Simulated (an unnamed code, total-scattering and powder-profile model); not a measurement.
# Na2RhN2: G(r) from the structure

Space group P-3m1 (no. 164), a = 4.7689 Å, c = 4.9585 Å.

```csv
site,atom,x,y,z
1a,Rh,0,0,0
2d,Na,2/3,1/3,0.2117
2c,N,0,0,0.3782
```

The structure is made up (other elements in a known structure type) and was relaxed with DFT (PBE) in that symmetry; it need not be stable.

Simulated PDF in the usual small-box form: Gaussian pair peaks weighted by bi bj/⟨b⟩² (atomic numbers for X-rays), the baseline −4πρ₀r, resolution damping and a Fourier cut at Qmax. Settings: neutron weights, Uiso Rh 0.0043, Na 0.0068, N 0.0078 Å², Qmax 30 Å⁻¹, Qdamp 0.02 Å⁻¹, Qbroad 0.01 Å⁻¹, δ₂ 0 Å², r up to 12.0 Å.

Predict G(r) up to 12 Å.

| maximum (Å) | G (Å⁻²) | heaviest pairs near it |
| --- | --- | --- |
| 1.20 | 1.5 | N–N 1.208 Å, 1 per N on average |
| 1.87 | 0.9 | Rh–N 1.875 Å, 2 per Rh on average |
| 2.93 | 2.3 | Na–N 2.875 Å, 3 per Na on average; Rh–Na 2.947 Å, 6 per Rh on average |
| 3.43 | 0.1 | Na–N 3.423 Å, 3 per Na on average; Na–Na 3.462 Å, 3 per Na on average |
| 3.98 | -0.5 | Na–N 4.017 Å, 3 per Na on average; Na–Na 3.969 Å, 3 per Na on average |

Weights bi bj/⟨b⟩² an atom pair: Rh–Rh 0.85, Rh–Na 0.53, Rh–N 1.36, Na–Na 0.32, Na–N 0.84, N–N 2.16.

Further pairs under 3.3 Å, not among the heaviest above: Rh–N 3.083 Å, 2 per Rh.

Maxima of clear prominence from the shortest distance on, r in Å (G in Å⁻²): 1.20 (1.5), 1.87 (0.9), 2.93 (2.3), 3.43 (0.1), 3.98 (-0.5), 4.87 (6.5), 5.66 (2.4), 6.09 (0.1), 6.87 (4.3), 7.80 (-0.3), 8.33 (6.5), 8.85 (-1.8), 9.61 (5.6), 10.02 (2.5), 10.74 (3.7), 11.54 (-0.6).

```text
 0.90  -0.47   1.00  -0.07   1.10   0.87   1.20   1.51
 1.30   0.90   1.40  -0.20   1.50  -0.81   1.60  -0.92
 1.70  -0.51   1.80   0.50   1.90   0.82   2.00  -0.18
 2.10  -1.09   2.20  -1.39   2.30  -1.48   2.40  -1.54
 2.50  -1.59   2.60  -1.49   2.70  -0.82   2.80   0.77
 2.90   2.17   3.00   1.80   3.10   0.29   3.20  -0.79
 3.30  -0.63   3.40   0.09   3.50  -0.21   3.60  -1.10
 3.70  -1.44   3.80  -1.29   3.90  -0.83   4.00  -0.51
 4.10  -1.14   4.20  -2.12   4.30  -2.64   4.40  -2.76
 4.50  -2.44   4.60  -0.81   4.70   2.85   4.80   5.98
 4.90   6.42   5.00   5.55   5.10   3.98   5.20   0.99
 5.30  -1.89   5.40  -2.50   5.50  -0.87   5.60   1.71
 5.70   2.13   5.80   0.28   5.90  -0.68   6.00  -0.26
 6.10   0.08   6.20  -0.50   6.30  -1.52   6.40  -2.33
 6.50  -2.74   6.60  -2.38   6.70  -0.41   6.80   3.10
 6.90   3.98   7.00   0.41   7.10  -2.73   7.20  -2.89
 7.30  -1.43   7.40  -0.56   7.50  -0.62   7.60  -0.86
 7.70  -0.81   7.80  -0.31   7.90  -0.77   8.00  -1.75
 8.10  -1.08   8.20   2.57   8.30   6.19   8.40   5.31
 8.50   0.97   8.60  -2.60   8.70  -3.06   8.80  -1.94
 8.90  -2.00   9.00  -2.75   9.10  -3.00   9.20  -2.19
 9.30  -0.28   9.40   1.56   9.50   3.73   9.60   5.57
 9.70   4.04   9.80   1.04   9.90   1.05  10.00   2.44
10.10   1.87  10.20   0.47  10.30  -0.68  10.40  -2.30
10.50  -3.08  10.60  -0.45  10.70   3.35  10.80   2.78
10.90   0.31  11.00  -0.21  11.10  -1.39  11.20  -3.04
11.30  -3.08  11.40  -1.81  11.50  -0.71  11.60  -0.79
11.70  -1.73  11.80  -3.15
```
(pairs of r in Å and G in Å⁻²)

Partial contributions at the maxima (each with its share of the baseline):

```csv
r (Å),Rh-Rh,Rh-Na,Rh-N,Na-Na,Na-N,N-N
1.20,0.0,-0.1,-0.2,0.0,-0.2,2.0
1.90,0.0,-0.1,1.8,-0.1,-0.3,-0.4
2.90,-0.1,1.3,-0.1,-0.1,1.8,-0.6
3.40,-0.1,-0.2,-0.5,0.2,1.3,-0.7
4.00,-0.1,-0.2,-0.6,0.2,0.9,-0.8
4.90,0.5,0.3,-0.1,0.3,0.3,5.2
5.70,-0.1,0.3,3.3,-0.1,0.1,-1.2
6.10,-0.1,-0.3,-0.8,0.0,-0.3,1.6
6.90,1.1,-0.1,-0.5,0.5,-0.2,3.2
7.80,-0.2,-0.4,-1.0,0.2,0.8,0.4
8.30,0.3,0.8,2.4,0.2,0.6,1.9
8.80,-0.2,-0.5,1.4,-0.2,-1.0,-1.5
```

Measured cost: 15 s on 4 threads of Arm Neoverse V2, shared host (unnamed code, cell relaxation, PBE, Na2RhN2, 5 atoms, k-mesh 7×7×5, cutoff 420 eV).

[Logs are printed without paths, hosts, clocks, repeated set-up lines and the standing remarks that a program may print on its own settings, such as how far it seeks lower states.]

[A formula made up here can match a known compound.]
